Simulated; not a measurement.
# Stack of 2H-MoS2 under 2H-WS2, upper layer turned by 180° in a perpendicular field, part 2 of 3

Wanted: the out-of-plane response of the stack of 2H-MoS2 under 2H-WS2, upper layer turned by 180°. A positive field points along +c.

Plane-wave DFT, PBE-D3(BJ), built-in PAW.

So far. Step 2 (Relaxing the slab): The lattice constant a goes from 3.180 to 3.154 Å.

## Step 3: Atoms held, field 0, start network

A sawtooth potential applies the field, turning back in the middle of the vacuum. With the dipole correction the typed value is the field outside the slab. The induced dipole is small, so the SCF threshold is tight.

The cell differs from the one that the last finished run ended in (c 50.438 → 27.217 Å).

Contents of input.yaml:

```yaml
crystal:
  lattice:
    - [3.1543227114, 0.0, 0.0]
    - [-1.5771613557, 2.7317235998, 0.0]
    - [0.0, 0.0, 27.2167471514]
  atoms:
    - { symbol: S, position: [0.3333333333, 0.6666666667, 0.3306787527] }
    - { symbol: Mo, position: [0.0, 0.0, 0.3882418844] }
    - { symbol: S, position: [0.3333333333, 0.6666666667, 0.4457418082] }
    - { symbol: S, position: [0.0, 0.0, 0.5534686992] }
    - { symbol: W, position: [0.3333333333, 0.6666666667, 0.6113641565] }
    - { symbol: S, position: [0.0, 0.0, 0.6693212473] }
kpoints:
  mp_grid: { grid: [18, 18, 1] }
  band_path:
    path: [[0, 0, 0], [0.5, 0, 0], [0.33333333, 0.33333333, 0], [0, 0, 0]]
    npoints: 16
hamiltonian:
  xc: pbe
  dispersion: d3bj
scf:
  occupations: { method: fermi_dirac, width: 0.02585 }
  convergence: { dr2_threshold: 1.0e-10 }
efield:
  axis: 3
  dipole_correction: true
  ramp_position: 0.97
  ramp_width: 0.06
  amplitude: 0
output:
  dos: { projected: true, e_range: [-6, 5] }
  write_potential: true
  write_density: true
  volumetric_format: npy
  elf: true
```

On the command line:

```bash
> dft run input.yaml --threads 2 --pin off --max-ram 4096MiB --backend cpu --events-out ev --progress --plain --runs-dir out
```

Numbers of over 12 decimals in the logs are rounded to 6 here.

The log of the run:

```text
[...]
Crystal: 6 atoms, lattice volume = 234.520 Å³
Basis set: ecut = 420 eV, 4531 PW (Γ)
Bands: 32, of which v1, the nominal top of the filled ones, is band 26 counted from 1 (25 counted from 0)
Symmetry: 6 space group operations
[...]
k-points: 37 of 324 (time reversal used)
[...]
SCF iter   1: F=—  HF=-18956.397636 eV  |F-HF|=—  |Δ(HF+E_count)|=         —  Δρ=3.89e-3  dr2=6.86e-2  ethr=1.77e-3  p=0.009 e·Å  D=7.17e-3 V/Å  ΔV_dip=-0.20 eV  dr2_dipole=4.56e-4  V_vac-E_F(+/−)=4.70/4.90 eV  ⟨swp⟩=10.2  Hψ=6645  notcnv=0
efield: sawtooth ramp at fractional position 0.9700 (set: `efield.ramp_position`, or a place that a band, a saddle search or an elastic batch's reference lends), width 0.0600; the density the first Hamiltonian is built on has a dipole p = 0.009 e·Å; the dipole correction subtracts the counter field D = 7.17e-3 V/Å, which shifts the + side's vacuum level by -0.20 eV against the − side's; the planar-averaged density in the ramp window peaks in size at 2.3e-5 e/Å³
[...]
SCF iter   2: F=—  HF=-18956.400630 eV  |F-HF|=—  |Δ(HF+E_count)|=   2.99e-3  Δρ=2.29e-3  dr2=2.21e-2  ethr=1.32e-4  p=0.005 e·Å  D=4.24e-3 V/Å  ΔV_dip=-0.12 eV  dr2_dipole=2.00e-4  V_vac-E_F(+/−)=4.82/4.93 eV  ⟨swp⟩=3.4  Hψ=2321  notcnv=0  defer=46
[...]
SCF iter  13: F=-18956.403585 eV  HF=-18956.403585 eV  |F-HF|=5.82e-11  |Δ(HF+E_count)|=  6.91e-11  Δρ=4.96e-8  dr2=1.70e-11  ethr=1.00e-12  p=0.002 e·Å  D=1.51e-3 V/Å  ΔV_dip=-0.04 eV  dr2_dipole=5.54e-13  V_vac-E_F(+/−)=4.73/4.77 eV  ⟨swp⟩=9.5  Hψ=3579  notcnv=0
SCF 1 converged in 13 iterations: F = -18956.403585 eV  dr2 = 1.70e-11
[...]
NSCF: frozen V_eff on 49 k-points
efield: sawtooth ramp at fractional position 0.9700 (kept from the solve that this one continues, or follows in the run), width 0.0600; the density the first Hamiltonian is built on has a dipole p = 0.002 e·Å; the dipole correction subtracts the counter field D = 1.51e-3 V/Å, which shifts the + side's vacuum level by -0.04 eV against the − side's; the planar-averaged density in the ramp window peaks in size at 2.6e-6 e/Å³
WARN: The output density's exchange-correlation potential varies sharply where the density is thin. Do not read a vacuum level from v_tot or v_xc, or from such a field of the output density. On a cell that repeats whose density bears no net charge and no dipole along the vacuum's axis use v_es (v_loc + v_h of the components); under efield.dipole_correction with no amplitude use v_es + v_field, which holds any externa [...]
SCF converged after 13 iterations
Free energy (F): -18956.403585 eV
[...]
Internal energy: -18956.403585 eV  (E = F + TS)
E sigma→0 (E₀):  -18956.403585 eV
Fermi energy:    2.746969 eV
Dipole field:    D = 0.001508 V/Å  (p = 0.001954 e·Å, saw-weighted, corrected)
Work function:   Φ+ = 4.7300 eV   Φ− = 4.7710 eV
Levels:          The Fermi level and band energies are counted from a zero that moves with the ramp; work functions are not
[...]
--- Band table (eV; the first three rows and the last of 37) ---
  k-point 0: bands = [... 22 lower, 0.2298, 0.2476, 1.3887, 2.1559, 4.4179, 4.4179, 4.6381, 4.6381, ... 2 higher]
  k-point 1: bands = [... 22 lower, 0.2476, 0.5242, 1.3835, 2.0872, 4.3544, 4.4982, 4.5314, 4.5882, ... 2 higher]
  k-point 2: bands = [... 22 lower, 0.2952, 0.6887, 1.3455, 1.8653, 4.2208, 4.2580, 4.4352, 4.4885, ... 2 higher]
  k-point 36: bands = [... 22 lower, -0.5865, -0.5732, 1.5676, 1.7946, 3.3645, 3.7320, 4.4424, 5.1736, ... 2 higher]
```

Elapsed: 50 s, on 2 threads of AMD EPYC (Zen 3), shared host; peak memory 0.66 GiB; 98 s of CPU time.

In the SCF lines HF is the Harris–Foulkes energy and dr2 the Hartree energy of the density residual, in eV; the loop may stop once dr2 is under the threshold and the program's other checks hold. Hψ counts applications of the Hamiltonian.

This step gave:

- gap on the k-mesh: 1.209 eV
- dipole along the normal: 0.001954 e·Å
- gap along the path: 1.209 eV
- smallest direct gap along the path: 1.570 eV
- step between the vacuum levels: -0.04103 eV
- ionisation energy, upper face: 5.321 eV
- electron affinity, upper face: 4.112 eV
- ionisation energy, lower face: 5.362 eV
- gap, the smaller of path and mesh: 1.209 eV

Running mean over a fixed 2.7 Å (it still follows the layers) of the planar mean; the ramp of the sawtooth is left out. The electron's electrostatic potential energy less the Fermi level by z:

| z (Å) | electron's electrostatic potential energy less the Fermi level (eV) |
| --- | --- |
| 3.5 | 4.77 |
| 4.0 | 4.77 |
| 4.5 | 4.77 |
| 5.0 | 4.77 |
| 5.5 | 4.76 |
| 6.0 | 4.74 |
| 6.5 | 4.61 |
| 7.0 | 3.97 |
| 7.5 | 2.00 |
| 8.0 | -0.536 |
| 8.5 | -2.87 |
| 9.0 | -6.21 |
| 9.5 | -10.3 |
| 10.0 | -12.0 |
| 10.5 | -12.0 |
| 11.0 | -12.1 |
| 11.5 | -11.1 |
| 12.0 | -7.38 |
| 12.5 | -3.74 |
| 13.0 | -1.85 |
| 13.5 | -1.14 |
| 14.0 | -1.43 |
| 14.5 | -2.90 |
| 15.0 | -5.79 |
| 15.5 | -9.73 |
| 16.0 | -11.9 |
| 16.5 | -11.9 |
| 17.0 | -11.9 |
| 17.5 | -11.3 |
| 18.0 | -7.99 |
| 18.5 | -4.18 |
| 19.0 | -1.63 |
| 19.5 | 0.877 |
| 20.0 | 3.24 |
| 20.5 | 4.41 |
| 21.0 | 4.66 |
| 21.5 | 4.72 |
| 22.0 | 4.73 |
| 22.5 | 4.73 |
| 23.0 | 4.73 |
| 23.5 | 4.73 |
| 24.0 | 4.73 |

The density of states has structure finer than the step of the table below, so its rows give means over 0.2 eV, whole bins alone (the curve runs from -6 to 1.61 eV). Peaks (eV: height): -4.95: 14.4, -4.32: 16.7, -4.10: 7.98, -3.22: 12.4, -1.95: 7.72, -1.84: 7.77, 1.39: 9.11.

The density of states by energy, zero at the Fermi level of the run, which the smearing sets inside the gap; means over each step:

```
energy (eV)  density of states (states/eV a cell)
       -5.8                                  2.03
       -5.6                                  2.80
       -5.4                                  5.94
       -5.2                                  3.87
       -5.0                                  7.58
       -4.8                                  2.99
       -4.6                                  5.03
       -4.4                                  6.97
       -4.2                                  6.37
       -4.0                                  4.21
       -3.8                                  3.06
       -3.6                                  3.35
       -3.4                                  3.87
       -3.2                                  7.88
       -3.0                                  7.78
       -2.8                                  5.21
       -2.6                                  4.74
       -2.4                                  4.67
       -2.2                                  2.40
       -2.0                                  5.64
       -1.8                                  5.99
       -1.6                                  4.17
       -1.4                                  3.03
       -1.2                                  1.16
       -1.0                                 0.540
       -0.8                                 0.304
       -0.6                                 0.154
       -0.4                                     0
       -0.2                                     0
        0.0                                     0
        0.2                                     0
        0.4                                     0
        0.6                                 0.305
        0.8                                  2.51
        1.0                                  4.27
        1.2                                  5.10
        1.4                                  7.20
```

Projected DOS per atom over height of the atomic layer and energy from the Fermi level. Layers: S Mo S S W S from below.

Ten even steps from '0' (0.00 states/eV) to '9' (2.82 states/eV), each cell a mean:
```
392151
291020
131000
000000
000000
000000
000000
000000
020020
151151
252131
312202
313313
444535
122222
121121
333222
343334
322112
333222
111334
111111
```
Columns: height of the atomic layer (Å) from 9 to 18.2 (not evenly spaced); rows upwards: energy from the Fermi level (eV) from -5.96 to 1.6.

Electronic bands along the path, in eV, zero at the Fermi level of the run, which the smearing sets inside the gap:

| point | band 23 | band 24 | band 25 | band 26 | band 27 | band 28 | band 29 | band 30 |
| --- | --- | --- | --- | --- | --- | --- | --- | --- |
| Γ | -2.52 | -2.50 | -1.36 | -0.59 | 1.67 | 1.67 | 1.89 | 1.89 |
| halfway | -2.77 | -2.37 | -1.93 | -1.84 | 0.97 | 1.24 | 1.46 | 1.63 |
| M | -2.20 | -2.05 | -1.94 | -1.80 | 1.19 | 1.69 | 2.02 | 2.44 |
| halfway | -3.26 | -2.99 | -1.50 | -1.36 | 1.07 | 1.68 | 1.94 | 2.23 |
| K | -3.33 | -3.32 | -1.18 | -0.95 | 0.62 | 0.98 | 1.70 | 2.43 |
| halfway | -2.36 | -2.19 | -1.96 | -1.84 | 0.66 | 1.13 | 1.39 | 1.61 |
| Γ | -2.52 | -2.50 | -1.36 | -0.59 | 1.67 | 1.67 | 1.89 | 1.89 |

Electrostatic potential energy in the ca plane at fractional y = 0.667, with atoms of S and W within 0.2 Å of it. With pseudopotentials it is smooth inside the atoms' cores, unlike the true potential.

Ten even steps from '0' (-41 eV) to '9' (7 eV), each cell a mean:
```
99998865568899999987778888887789999999999999
99999865568999999987778888887789999999999999
99878877778878999998887656788899999999999999
97423688886324899999885101478999999999999999
95121378873121699999972000168999999999999999
95121278872121599999972000168999999999999999
97312588885213799999874000478999999999999999
99877877778778999998887645788899999999999999
```
Columns run along c (16.0 Å, from fractional 0.29 to 0.88 of the cell; values clipped at the 3rd and 97th percentile), rows up along a (3.2 Å). Atoms in or near the plane, at fractional coordinates: S at (0.33, 0.33), S at (0.45, 0.33), W at (0.61, 0.33).

Valence density in the ca plane at fractional y = 0.667, with atoms of S and W within 0.2 Å of it. It is the smooth field of the valence electrons, not physical close to the nuclei.

Values in e/Å³, 5 rows by 16 columns, each cell a mean:
```
0.1 0.2 0.6 0.5 0.2 0.1 0.2 0.5 0.3 0.4 0.5 0.2 0.0 0.0 0.0 0.0
0.2 0.5 0.5 0.4 0.4 0.1 0.1 0.4 0.6 0.6 0.4 0.1 0.0 0.0 0.0 0.0
0.6 0.9 0.5 0.6 0.9 0.4 0.1 0.3 2.9 2.5 0.2 0.0 0.0 0.0 0.0 0.0
0.7 0.8 0.5 0.6 0.8 0.5 0.1 0.3 3.6 3.1 0.2 0.0 0.0 0.0 0.0 0.0
0.3 0.7 0.4 0.5 0.7 0.2 0.1 0.4 1.2 1.0 0.3 0.1 0.0 0.0 0.0 0.0
```
Columns run along c (16.0 Å, from fractional 0.29 to 0.88 of the cell), rows up along a (3.2 Å). Atoms in or near the plane, at fractional coordinates: S at (0.33, 0.33), S at (0.45, 0.33), W at (0.61, 0.33).

ELF in the ca plane at fractional y = 0.667, with atoms of S and W within 0.2 Å of it. It is the smooth field of the valence electrons, not physical close to the nuclei.

Values, 5 rows by 16 columns, each cell a mean:
```
0.12 0.26 0.26 0.22 0.25 0.07 0.54 0.73 0.40 0.45 0.74 0.63 0.14 0.00 0.00 0.00
0.50 0.61 0.27 0.33 0.62 0.29 0.38 0.65 0.33 0.35 0.66 0.45 0.07 0.00 0.00 0.00
0.88 0.58 0.43 0.54 0.60 0.70 0.09 0.28 0.51 0.48 0.27 0.08 0.01 0.00 0.00 0.00
0.90 0.39 0.45 0.54 0.42 0.76 0.06 0.22 0.50 0.49 0.20 0.04 0.00 0.00 0.00 0.00
0.73 0.76 0.33 0.43 0.77 0.47 0.26 0.53 0.37 0.37 0.54 0.30 0.04 0.00 0.00 0.00
```
Columns run along c (16.0 Å, from fractional 0.29 to 0.88 of the cell), rows up along a (3.2 Å). Atoms in or near the plane, at fractional coordinates: S at (0.33, 0.33), S at (0.45, 0.33), W at (0.61, 0.33).

The gap is 1.21 eV, with the valence edge 5.32 eV and the conduction edge 4.11 eV under the upper vacuum level. Spin-orbit coupling, left out in this run, matters for the bands of elements this heavy.

## Step 4: Single point, field 0.05 V/Å

Edit input.yaml of step 3 so:

```diff
@@ -28,5 +28,4 @@
   ramp_width: 0.06
-  amplitude: 0
+  amplitude: 0.05
 output:
-  dos: { projected: true, e_range: [-6, 5] }
   write_potential: true
@@ -34,2 +33 @@
   volumetric_format: npy
-  elf: true
```

The log of the run:

```text
[...]
Crystal: 6 atoms, lattice volume = 234.520 Å³
Basis set: ecut = 420 eV, 4531 PW (Γ)
Bands: 32, of which v1, the nominal top of the filled ones, is band 26 counted from 1 (25 counted from 0)
Symmetry: 6 space group operations
[...]
k-points: 37 of 324 (time reversal used)
[...]
k-point 0: bands = [... 22 lower, 0.2514, 0.2514, 1.3846, 2.1599, 4.3956, 4.3956, 4.6190, 4.6190, ... 2 higher]
  k-point 1: bands = [... 22 lower, 0.2492, 0.5238, 1.3793, 2.0914, 4.3315, 4.4771, 4.5090, 4.5666, ... 2 higher]
  k-point 2: bands = [... 22 lower, 0.2986, 0.6847, 1.3405, 1.8704, 4.1948, 4.2420, 4.4155, 4.5107, ... 2 higher]
  k-point 36: bands = [... 22 lower, -0.5931, -0.5686, 1.5473, 1.8145, 3.3419, 3.7542, 4.4289, 5.1511, ... 2 higher]
[key lines of the parts left out:]
SCF converged after 15 iterations
Free energy (F): -18956.404296 eV
Fermi energy:    2.739980 eV
Dipole field:    D = 0.020426 V/Å  (p = 0.026473 e·Å, saw-weighted, corrected)
```

The job ended after 52 s (2 threads; peak memory 0.65 GiB; 100 s of CPU time).

The dipole is 0.0265 e·Å, 0.0245 e·Å from its value without field, and the gap 1.182 eV.

## Step 5: Atoms held, field -0.05 V/Å

Edit input.yaml of step 4 so:

```diff
@@ -28,3 +28,3 @@
   ramp_width: 0.06
-  amplitude: 0.05
+  amplitude: -0.05
 output:
```

The log of the run:

```text
[...]
Crystal: 6 atoms, lattice volume = 234.520 Å³
Basis set: ecut = 420 eV, 4531 PW (Γ)
Bands: 32, of which v1, the nominal top of the filled ones, is band 26 counted from 1 (25 counted from 0)
Symmetry: 6 space group operations
[...]
k-points: 37 of 324 (time reversal used)
[...]
k-point 0: bands = [... 22 lower, 0.2092, 0.2506, 1.3920, 2.1528, 4.4399, 4.4399, 4.6542, 4.6542, ... 2 higher]
  k-point 1: bands = [... 22 lower, 0.2440, 0.5266, 1.3870, 2.0839, 4.3770, 4.5187, 4.5534, 4.6091, ... 2 higher]
  k-point 2: bands = [... 22 lower, 0.2899, 0.6938, 1.3497, 1.8615, 4.2461, 4.2728, 4.4537, 4.4670, ... 2 higher]
  k-point 36: bands = [... 22 lower, -0.6039, -0.5531, 1.5867, 1.7756, 3.3870, 3.7096, 4.4548, 5.1933, ... 2 higher]
[key lines of the parts left out:]
SCF converged after 15 iterations
Free energy (F): -18956.404100 eV
Fermi energy:    2.753307 eV
Dipole field:    D = -0.017405 V/Å  (p = -0.022558 e·Å, saw-weighted, corrected)
```

Wall time 52 s (2 threads); peak memory 0.64 GiB; 99 s of CPU time.

The dipole is -0.0226 e·Å, -0.0245 e·Å from its value without field, and the gap 1.234 eV.

## Step 6: Atoms held, field 0.1 V/Å

Edit input.yaml of step 5 so:

```diff
@@ -26,5 +26,5 @@
   dipole_correction: true
-  ramp_position: 0.97
-  ramp_width: 0.06
-  amplitude: -0.05
+  ramp_position: 0.9541
+  ramp_width: 0.0919
+  amplitude: 0.1
 output:
```

The log of the run:

```text
[...]
Crystal: 6 atoms, lattice volume = 234.520 Å³
Basis set: ecut = 420 eV, 4531 PW (Γ)
Bands: 32, of which v1, the nominal top of the filled ones, is band 26 counted from 1 (25 counted from 0)
Symmetry: 6 space group operations
[...]
k-points: 37 of 324 (time reversal used)
[...]
k-point 0: bands = [... 22 lower, 0.2731, 0.2731, 1.3798, 2.1647, 4.3729, 4.3729, 4.5984, 4.5984, ... 2 higher]
  k-point 1: bands = [... 22 lower, 0.2487, 0.5253, 1.3744, 2.0964, 4.3083, 4.4553, 4.4863, 4.5446, ... 2 higher]
  k-point 2: bands = [... 22 lower, 0.2998, 0.6819, 1.3346, 1.8766, 4.1683, 4.2250, 4.3948, 4.5331, ... 2 higher]
  k-point 36: bands = [... 22 lower, -0.6129, -0.5506, 1.5261, 1.8347, 3.3190, 3.7762, 4.4144, 5.1283, ... 2 higher]
[key lines of the parts left out:]
SCF converged after 15 iterations
Free energy (F): -18956.406232 eV
Fermi energy:    2.732539 eV
Dipole field:    D = 0.039343 V/Å  (p = 0.050991 e·Å, saw-weighted, corrected)
```

It took 50 s on 2 threads; peak memory 0.65 GiB.

The dipole is 0.0510 e·Å, 0.0490 e·Å from its value without field, and the gap 1.154 eV.

## Step 7: Single point, field -0.1 V/Å

Edit input.yaml of step 6 so:

```diff
@@ -28,3 +28,3 @@
   ramp_width: 0.0919
-  amplitude: 0.1
+  amplitude: -0.1
 output:
```

The log of the run:

```text
[...]
Crystal: 6 atoms, lattice volume = 234.520 Å³
Basis set: ecut = 420 eV, 4531 PW (Γ)
Bands: 32, of which v1, the nominal top of the filled ones, is band 26 counted from 1 (25 counted from 0)
Symmetry: 6 space group operations
[...]
k-points: 37 of 324 (time reversal used)
[...]
k-point 0: bands = [... 22 lower, 0.1952, 0.2539, 1.3947, 2.1507, 4.4617, 4.4617, 4.6622, 4.6622, ... 2 higher]
  k-point 1: bands = [... 22 lower, 0.2387, 0.5310, 1.3898, 2.0818, 4.3995, 4.5384, 4.5748, 4.6290, ... 2 higher]
  k-point 2: bands = [... 22 lower, 0.2828, 0.7000, 1.3531, 1.8590, 4.2697, 4.2871, 4.4468, 4.4704, ... 2 higher]
  k-point 36: bands = [... 22 lower, -0.6207, -0.5327, 1.6040, 1.7583, 3.4095, 3.6871, 4.4661, 5.1819, ... 2 higher]
[key lines of the parts left out:]
SCF converged after 15 iterations
Free energy (F): -18956.405841 eV
Fermi energy:    2.758782 eV
Dipole field:    D = -0.036319 V/Å  (p = -0.047071 e·Å, saw-weighted, corrected)
```

The job ended after 49 s (2 threads; peak memory 0.65 GiB; 94 s of CPU time).

The dipole is -0.0471 e·Å, -0.0490 e·Å from its value without field, and the gap 1.259 eV.

## Step 8: Atoms held, field 0.2 V/Å

Edit input.yaml of step 7 so:

```diff
@@ -28,3 +28,3 @@
   ramp_width: 0.0919
-  amplitude: -0.1
+  amplitude: 0.2
 output:
```

The log of the run:

```text
[...]
Crystal: 6 atoms, lattice volume = 234.520 Å³
Basis set: ecut = 420 eV, 4531 PW (Γ)
Bands: 32, of which v1, the nominal top of the filled ones, is band 26 counted from 1 (25 counted from 0)
Symmetry: 6 space group operations
[...]
k-points: 37 of 324 (time reversal used)
[...]
k-point 0: bands = [... 22 lower, 0.3163, 0.3163, 1.3682, 2.1767, 4.3271, 4.3271, 4.5550, 4.5550, ... 2 higher]
  k-point 1: bands = [... 22 lower, 0.2421, 0.5339, 1.3629, 2.1091, 4.2612, 4.4105, 4.4406, 4.4998, ... 2 higher]
  k-point 2: bands = [... 22 lower, 0.2959, 0.6801, 1.3209, 1.8923, 4.1149, 4.1892, 4.3517, 4.5781, ... 2 higher]
  k-point 36: bands = [... 22 lower, -0.6515, -0.5137, 1.4824, 1.8758, 3.2730, 3.8196, 4.3829, 5.0825, ... 2 higher]
[key lines of the parts left out:]
SCF converged after 15 iterations
Free energy (F): -18956.413784 eV
Fermi energy:    2.717448 eV
Dipole field:    D = 0.077192 V/Å  (p = 0.100044 e·Å, saw-weighted, corrected)
```

Wall time 50 s (2 threads); peak memory 0.65 GiB.

The dipole is 0.100 e·Å, 0.0981 e·Å from its value without field, and the gap 1.096 eV.

## Step 9: Single point, field -0.2 V/Å

Edit input.yaml of step 8 so:

```diff
@@ -28,3 +28,3 @@
   ramp_width: 0.0919
-  amplitude: 0.2
+  amplitude: -0.2
 output:
```

The log of the run:

```text
[...]
Crystal: 6 atoms, lattice volume = 234.520 Å³
Basis set: ecut = 420 eV, 4531 PW (Γ)
Bands: 32, of which v1, the nominal top of the filled ones, is band 26 counted from 1 (25 counted from 0)
Symmetry: 6 space group operations
[...]
k-points: 37 of 324 (time reversal used)
[...]
k-point 0: bands = [... 22 lower, 0.2240, 0.2608, 1.3976, 2.1491, 4.5040, 4.5040, 4.6374, 4.6374, ... 2 higher]
  k-point 1: bands = [... 22 lower, 0.2236, 0.5441, 1.3932, 2.0803, 4.4434, 4.5733, 4.5875, 4.6120, ... 2 higher]
  k-point 2: bands = [... 22 lower, 0.2637, 0.7147, 1.3570, 1.8582, 4.2911, 4.3281, 4.4150, 4.4938, ... 2 higher]
  k-point 36: bands = [... 22 lower, -0.6528, -0.4918, 1.6251, 1.7359, 3.4538, 3.6414, 4.4847, 5.1618, ... 2 higher]
[key lines of the parts left out:]
SCF converged after 15 iterations
Free energy (F): -18956.412999 eV
Fermi energy:    2.766077 eV
Dipole field:    D = -0.074150 V/Å  (p = -0.096101 e·Å, saw-weighted, corrected)
```

The job ended after 50 s (2 threads; peak memory 0.64 GiB).

The dipole is -0.0961 e·Å, -0.0981 e·Å from its value without field, and the gap 1.281 eV.

(Part 2 of 3 ends here.)

[Logs are printed without paths, hosts, clocks, repeated set-up lines and the standing remarks that a program may print on its own settings, such as how far it seeks lower states.]

[Hosts, paths, dates, database ids (printed as entryN), source tags and the programs' standing remarks are cut or masked in the printed files.]

[Maps of the electrostatic potential energy from the program leave out the sawtooth potential of an applied field or a dipole correction, so their vacuum need not be flat; planar profiles and work functions include it.]

[The density of states shown here was stored with 400 of the rows of the run's finer table, so its peaks can read low, often by over a quarter, or be missed, and its means over a window can be off by a tenth or more.]
